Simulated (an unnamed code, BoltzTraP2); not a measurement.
# LuInN2 (invented, CuAu-ordered zincblende type): band edges, effective masses and transport

Wanted: the gap, valleys, effective masses and constant-relaxation-time transport of LuInN2 (invented, CuAu-ordered zincblende type).

Method: DFT PBEsol, scalar-relativistic, plane waves, PAW, in the unnamed code.

This is a report of a sequence of runs, with most program output left out.

### 1. Set-up

The structure is tetragonal, space group P-4m2 (No. 115). The conventional cell has a = 3.800 Å, b = 3.800 Å, c = 5.374 Å, α = 90.00°, β = 90.00°, γ = 90.00°. In has 4 N at 2.33 Å nearest. Lu has 4 N at 2.33 Å nearest. N has 2 In at 2.33 Å and 2 Lu at 2.33 Å nearest. Farther neighbours and most contacts between anions are not listed.

### 2. A first look on a coarse mesh

A coarse mesh with broad smearing shows cheaply whether there is a gap and how far the cell is from rest. The later settings follow from it.

Contents of input.yaml:

```yaml
crystal:
  lattice:
    - [3.8003, 0.0, 0.0]
    - [0.0, 3.8003, 0.0]
    - [0.0, 0.0, 5.37444]
  atoms:
    - { symbol: In, position: [0.0, 0.0, 0.0] }
    - { symbol: Lu, position: [0.5, 0.5, 0.5] }
    - { symbol: "N", position: [0.0, 0.5, 0.25] }
    - { symbol: "N", position: [0.5, 0.0, 0.75] }
kpoints:
  mp_grid: { grid: [6, 6, 4] }
hamiltonian:
  xc: pbesol
scf:
  occupations: { method: gaussian, width: 0.1 }
output:
  forces: true
  stress: true
  eigenvalues: true
```

Command:

```bash
$ dft run input.yaml --threads 2 --pin off --max-ram 5120MiB --backend cpu --events-out ev --progress --plain --runs-dir out
```

It took 3.9 s on 2 threads of Intel Xeon Platinum 8259CL at 2.50GHz (Skylake/Cascade Lake), shared host; peak memory 0.41 GiB.

A gap read on the k-mesh alone can miss the band edges.

Numbers from this step:

- free energy: -20896.0677 eV
- energy at zero smearing: -20896.0673 eV
- smearing term TS: 7.99e-4 eV
- pressure: -17.14 GPa
- energy per atom: -5224.0168 eV
- volume per atom: 19.40 Å³
- VBM k: 0, 0, -0.5
- CBM k: 0, 0, 0
- gap on the ground-state mesh: 0.1271 eV
- direct gap on the ground-state mesh: 0.7186 eV

Force by atom:

```csv
atom,x (eV/Å),y (eV/Å),z (eV/Å),size
In1,0.000,0.000,0.000,0.000
Lu2,0.000,0.000,0.000,0.000
N3,0.000,0.000,0.393,0.393
N4,0.000,0.000,-0.393,0.393
```

The cell starts stretched (-17.1 GPa), and the mesh shows a gap of 0.13 eV.

### 3. Rough relaxation

The start is far from rest, so a rough relaxation on the coarse mesh comes first.

input.yaml: that of step 2 with these lines changed.

```diff
@@ -20 +20,6 @@
   eigenvalues: true
+relax:
+  adjacent_minimum: "off"
+  f_tol: 0.05
+  max_steps: 80
+  cell: { stress_tol: 0.5 }
```

Run time: 28 s. Hardware: 2 threads; peak memory 0.45 GiB.

The steps of the relaxation:

```csv
step,energy less that of the first step (eV),largest force component (eV/Å),pressure (GPa),volume (Å³)
1,0.0000,0.3933,-17.14,77.62
2,-0.8185,0.2746,-6.21,67.41
3,-0.8950,0.2146,3.27,62.23
4,-0.9096,0.0206,-0.29,63.92
5*,-0.8963,0.0218,-0.58,63.92
6,-0.8976,0.0044,0.01,63.62
7*,-0.8971,0.0044,0.00,63.62
```

Relaxation steps marked * repeat the geometry before them on a plane-wave basis chosen anew for their cell, so energy and pressure can jump there.

Forces are held to the 8 operations that the run works with; a distortion that breaks them can't arise in this run.

```csv
"conventional cell, symmetrised",before,after,change
a (Å),3.800,3.587,-5.6 %
b (Å),3.800,3.587,-5.6 %
c (Å),5.374,4.945,-8.0 %
volume (Å³/atom),19.40,15.91,-18.0 %
```

Final coordinates:

```xyz
4
Lattice="3.5869 0.0000 0.0000 0.0000 3.5869 0.0000 0.0000 0.0000 4.9450" Properties=species:S:1:pos:R:3 pbc="T T T"
In    0.0000    0.0000    0.0000
Lu    1.7935    1.7935    2.4725
N     0.0000    1.7935    1.2399
N     1.7935    0.0000    3.7051
```

Numbers from this step:

```yaml
free_energy: -20896.9648 eV
pressure: 0.002499 GPa
energy_per_atom: -5224.2412 eV
volume_per_atom: 15.91 Å³
gap_on_the_ground_state_mesh: 0.6868 eV
direct_gap_on_the_ground_state_mesh: 1.533 eV
```

The relaxation ends with a largest force component of 0.0044 eV/Å and a pressure of 0.00 GPa.

### 4. Relaxing the structure

Band edges move by tens of meV for each per cent of volume, so cell and ions are relaxed before anything is read from the bands.

Contents of input.yaml:

```yaml
crystal:
  lattice:
    - [3.5869488864, 0.0, 0.0]
    - [0.0, 3.5869488864, 0.0]
    - [0.0, 0.0, 4.9450208876]
  atoms:
    - { symbol: In, position: [0.0, 0.0, 0.0] }
    - { symbol: Lu, position: [0.5, 0.5, 0.5] }
    - { symbol: "N", position: [0.0, 0.5, 0.2507330267] }
    - { symbol: "N", position: [0.5, 0.0, 0.7492669733] }
kpoints:
  mp_grid: { grid: [8, 8, 6] }
hamiltonian:
  xc: pbesol
scf:
  occupations: { method: gaussian, width: 0.02 }
output:
  forces: true
  stress: true
  eigenvalues: true
  write_density: true
  write_potential: true
  elf: true
  volumetric_format: npy
relax:
  adjacent_minimum: "off"
  f_tol: 0.005
  max_steps: 80
  cell: { stress_tol: 0.05 }
```

Elapsed: 24 s, on 2 threads; peak memory 0.47 GiB.

Little changed from the start: no atom moved by 0.005 Å and no cell edge by 0.1 %.

This step gave:

- free energy: -20896.9668 eV
- pressure: -0.005305 GPa
- energy per atom: -5224.2417 eV
- gap on the ground-state mesh: 0.6876 eV

Electrostatic potential energy in the ac plane at fractional y = 0.000, with atoms of In and N within 0.2 Å of it. With pseudopotentials it is smooth inside the atoms' cores, unlike the true potential.

Ten even steps from '_' (-37 eV) to '@' (15 eV), each cell a mean:
```
......==##@@@@@@@@%%##--....
....--**%%%%%%##%%%%##++::..
--==++##%%**--::==##%%##++--
####%%%%##--______==%%%%%%##
%%@@@@@@##::______--%%@@@@@@
@@@@@@@@%%==______++%%@@@@@@
@@@@@@@@@@##++==++%%@@@@@@@@
@@@@@@@@@@@@@@%%@@@@@@@@@@@@
@@@@@@@@@@@@@@@@@@@@@@@@@@@@
@@@@@@@@@@@@@@@@@@@@@@@@@@@@
@@@@@@@@@@@@@@@@@@@@@@@@@@@@
@@@@@@@@@@@@@@@@@@@@@@@@@@@@
@@@@@@@@@@@@@@@@@@@@@@@@@@@@
@@@@@@@@@@@@@@@@@@@@@@@@@@@@
####%%@@@@@@@@@@@@@@@@%%%%##
==++**%%@@@@@@@@@@@@%%##**==
..::--**%%@@@@@@@@@@%%++--..
....::==##@@@@@@@@%%##--....
......==##@@@@@@@@%%**--....
```
Columns run along a (3.6 Å; values clipped at the 3rd and 97th percentile), rows up along c (4.9 Å). Atoms in or near the plane, at fractional coordinates: In at (0.00, 0.00), N at (0.50, 0.75).

Valence density in the ac plane at fractional y = 0.000, with atoms of In and N within 0.2 Å of it. It is the smooth field of the valence electrons, not physical close to the nuclei.

Ten steps, logarithmic in the rise over the least value, from '_' (0 e/Å³) to '@' (12 e/Å³), each cell a mean:
```
@@%%##++--::::::::::--++##@@
%%##**==----======----==**##
++++==--==++++**++==----==++
----::--==****##**++==--::--
....::--==**######++==::::..
__....::==++**##**++--::....
____..::--==++**++==::..____
______..::----==----::..____
________..::::::::....______
__________..........________
____________________________
____________________________
____________________________
......__________________....
::::::..______________..::::
++==--::..__________..::--==
####++--::..______..::==**##
@@%%##==::....__....--++##%%
@@@@##++--::......::--**%%@@
```
Columns run along a (3.6 Å), rows up along c (4.9 Å). Atoms in or near the plane, at fractional coordinates: In at (0.00, 0.00), N at (0.50, 0.75).

ELF in the ac plane at fractional y = 0.000, with atoms of In and N within 0.2 Å of it. It is the smooth field of the valence electrons, not physical close to the nuclei.

Ten even steps from '_' (0.00) to '@' (0.81), each cell a mean:
```
____..::::==**##**==::::..__
__..::::==##@@@@%%##--::::..
::::::--**@@@@%%@@@@++::::::
::::::++%%%%++--**@@%%==::::
..::--**@@%%--..==%%%%++::..
....--**@@%%**++##@@%%**--..
__..--**%%@@@@@@@@@@%%++::..
____::==##%%@@@@@@%%**--..__
____..::++##%%%%##**==::..__
______..::--==++==--::..____
________....::::::....______
____________......__________
........______________......
..........________..........
::::::::....______....::::::
::----::::....__....::::--::
....::--::........::::--::..
____..--::::::::::::::::..__
____..::::::--==--::::::____
```
Columns run along a (3.6 Å), rows up along c (4.9 Å). Atoms in or near the plane, at fractional coordinates: In at (0.00, 0.00), N at (0.50, 0.75).

### 5. Tighter thresholds

The runs that follow take small differences, which need a base closer to rest than an ordinary relaxation gives.

Contents of input.yaml:

```yaml
crystal:
  lattice:
    - [3.5870699965, 0.0, 0.0]
    - [0.0, 3.5870699965, 0.0]
    - [0.0, 0.0, 4.9450505079]
  atoms:
    - { symbol: In, position: [0.0, 0.0, 0.0] }
    - { symbol: Lu, position: [0.5, 0.5, 0.5] }
    - { symbol: "N", position: [0.0, 0.5, 0.2506403551] }
    - { symbol: "N", position: [0.5, 0.0, 0.7493596449] }
kpoints:
  mp_grid: { grid: [8, 8, 6] }
hamiltonian:
  xc: pbesol
scf:
  occupations: { method: fixed }
output:
  forces: true
  stress: true
  eigenvalues: true
relax:
  adjacent_minimum: "off"
  f_tol: 0.001
  max_steps: 60
  cell: { stress_tol: 0.01 }
```

Elapsed: 21 s, on 2 threads; peak memory 0.43 GiB.

Little changed from the start: no atom moved by 0.005 Å and no cell edge by 0.1 %.

This step gave:

| Property | Result |
| --- | --- |
| pressure | 0.001022 GPa |
| gap on the ground-state mesh | 0.6879 eV |

### 6. Bands over the whole zone

Transport needs the bands over the whole zone. They are solved at fixed density on 16×16×12 points, with empty bands.

Contents of input.yaml:

```yaml
crystal:
  lattice:
    - [3.5871443606, 0.0, 0.0]
    - [0.0, 3.5871443606, 0.0]
    - [0.0, 0.0, 4.9446163315]
  atoms:
    - { symbol: In, position: [0.0, 0.0, 0.0] }
    - { symbol: Lu, position: [0.5, 0.5, 0.5] }
    - { symbol: "N", position: [0.0, 0.5, 0.2506528006] }
    - { symbol: "N", position: [0.5, 0.0, 0.7493471994] }
kpoints:
  mp_grid: { grid: [8, 8, 6] }
  band_path:
    path:
      - [[0.0, 0.0, 0.0], [0.0, 0.5, 0.0], [0.5, 0.5, 0.0], [0.0, 0.0, 0.0], [0.0, 0.0, 0.5], [0.0, 0.5, 0.5], [0.5, 0.5, 0.5], [0.0, 0.0, 0.5]]
      - [[0.0, 0.5, 0.0], [0.0, 0.5, 0.5]]
      - [[0.5, 0.5, 0.0], [0.5, 0.5, 0.5]]
    npoints: 8
hamiltonian:
  xc: pbesol
scf:
  occupations: { method: gaussian, width: 0.01 }
  n_extra_bands: 10
output:
  eigenvalues: true
  boltztrap: { nscf_kmesh: [16, 16, 12] }
checkpoint:
  read: start.run
  write: ck
  compress: false
  write_wavefunctions: false
  write_every: 100000
```

Run time: 27 s. Hardware: 2 threads; peak memory 0.63 GiB; 52 s of CPU time.

The electronic bands at the labelled points (eV, zero at the Fermi level of the run; v1 is the highest filled band, c1 the lowest empty one):

```csv
point,v4,v3,v2,v1,c1,c2,c3,c4
Γ,-1.53,-1.53,-1.19,-1.19,0.34,2.70,4.90,6.55
halfway,-1.86,-1.47,-1.35,-1.21,1.93,3.71,5.19,6.16
X,-1.68,-1.48,-1.17,-1.17,3.67,4.12,5.03,5.74
halfway,-2.16,-1.63,-1.26,-0.81,2.90,3.43,4.29,5.65
M,-1.91,-1.70,-1.70,-0.67,2.62,2.62,3.17,6.15
halfway,-2.19,-1.88,-1.48,-0.82,2.85,3.47,4.93,5.45
Γ,-1.53,-1.53,-1.19,-1.19,0.34,2.70,4.90,6.55
halfway,-1.98,-1.98,-0.65,-0.65,1.34,3.09,5.21,6.54
Z,-2.19,-2.19,-0.34,-0.34,2.87,3.19,5.33,6.02
halfway,-1.89,-1.38,-0.86,-0.63,3.26,4.14,4.80,5.70
R,-1.29,-1.26,-1.23,-0.79,3.05,5.04,5.09,5.32
halfway,-2.51,-1.49,-1.16,-1.06,3.40,4.26,4.90,5.96
A,-1.73,-1.70,-1.70,-1.32,3.09,3.09,5.64,6.17
halfway,-2.17,-1.62,-1.17,-0.86,3.84,4.60,4.92,5.12
Z,-2.19,-2.19,-0.34,-0.34,2.87,3.19,5.33,6.02
jump to X,-1.68,-1.48,-1.17,-1.17,3.67,4.12,5.03,5.74
halfway,-1.47,-1.37,-1.20,-0.99,3.55,4.28,5.00,5.55
R,-1.29,-1.26,-1.23,-0.79,3.05,5.04,5.09,5.32
jump to M,-1.91,-1.70,-1.70,-0.67,2.62,2.62,3.17,6.15
halfway,-2.08,-1.70,-1.70,-0.90,2.85,2.85,4.20,6.21
A,-1.73,-1.70,-1.70,-1.32,3.09,3.09,5.64,6.17
```

On this path the gap is indirect, 0.69 eV, with the valence top at Z and the conduction bottom at Γ. The least direct gap is 1.53 eV.

### 7. Curvature at the band edges

The curvature is taken from levels at small steps around each extremum, in 13 directions and at two step lengths.

input.yaml, the sections that differ from step 6:

```yaml
kpoints:
  mp_grid: { grid: [8, 8, 6] }
output:
  eigenvalues: true
  eigenstates:
    kpoints:
      - [0.0, 0.0, 0.0]
      - [0.004567294, 0.0, 0.0]
      - [0.0, 0.004567294, 0.0]
      - [0.0, 0.0, 0.006295681]
      - [0.003229565, 0.003229565, 0.0]
      - [0.003229565, -0.003229565, 0.0]
      - [0.003229565, 0.0, 0.004451719]
      - [0.003229565, 0.0, -0.004451719]
      [... 151 more points cut here ...]
# crystal, hamiltonian, scf, checkpoint: as in step 6
```

Elapsed: 15 s, on 2 threads; peak memory 0.51 GiB.

This step gave:

| Quantity | Value |
| --- | --- |
| gap | 0.6879 eV |
| least direct gap at the extrema | 1.533 eV |

Principal masses from central differences at 0.008 and 0.03 1/Å; none where several bands meet, where no mass tensor could be fitted or where the gap at the point is too small for a parabola. Band extrema:

```csv
band,point,k1,k2,k3,valleys in the zone,degeneracy,E - E_VBM (eV),direct gap there (eV),m1 (m_e),m2 (m_e),m3 (m_e),DOS mass of one valley (m_e),conductivity mass (m_e),non-parabolicity (1/eV)
conduction,Γ,0,0,0,1,1,0.6879,1.533,0.185,0.185,0.337,0.226,0.218,-
valence,Z,0,0,-0.5,1,2,0,3.216,-,-,-,-,-,-
valence,M,-0.5,-0.5,0,1,1,-0.3243,3.285,1.56,4.37,4.37,3.1,2.74,-
```

Cartesian directions of the cell. Directional masses, by row:

```csv
band,point,branch from the edge,offset from the edge (eV),m along 100 (m_e),m along 010 (m_e),m along 001 (m_e),m along 110 (m_e),m along 101 (m_e),m along 011 (m_e),m along 111 (m_e)
conduction,Γ,1,0,0.184,0.184,0.343,0.189,0.239,0.239,0.215
valence,Z,1,0,2.4,2.4,1.18,1.75,1.58,1.58,1.5
valence,Z,2,0,0.679,0.679,1.18,0.766,0.855,0.855,0.866
valence,M,1,0,4.37,4.37,1.56,4.38,2.3,2.3,2.74
```

The band alignment (eV, zero at the valence-band maximum):

```csv
,energy (eV)
conduction Γ,0.69
valence Z,0.00
valence Z,0.00
valence M,-0.32
```

The refined gap is 0.688 eV, within a few meV of the value on the ground-state mesh. Spin–orbit coupling is left out, and with these heavy atoms it can move the edges and change the masses.

[end of part 1 of 2]

[Launcher and loader lines and one remark on files are left out of these logs.]

[Logs are printed without paths, hosts, clocks, repeated set-up lines and the standing remarks that a program may print on its own settings, such as how far it seeks lower states.]

[Hosts, paths, dates, database ids (printed as entryN), source tags and the programs' standing remarks are cut or masked in the printed files.]
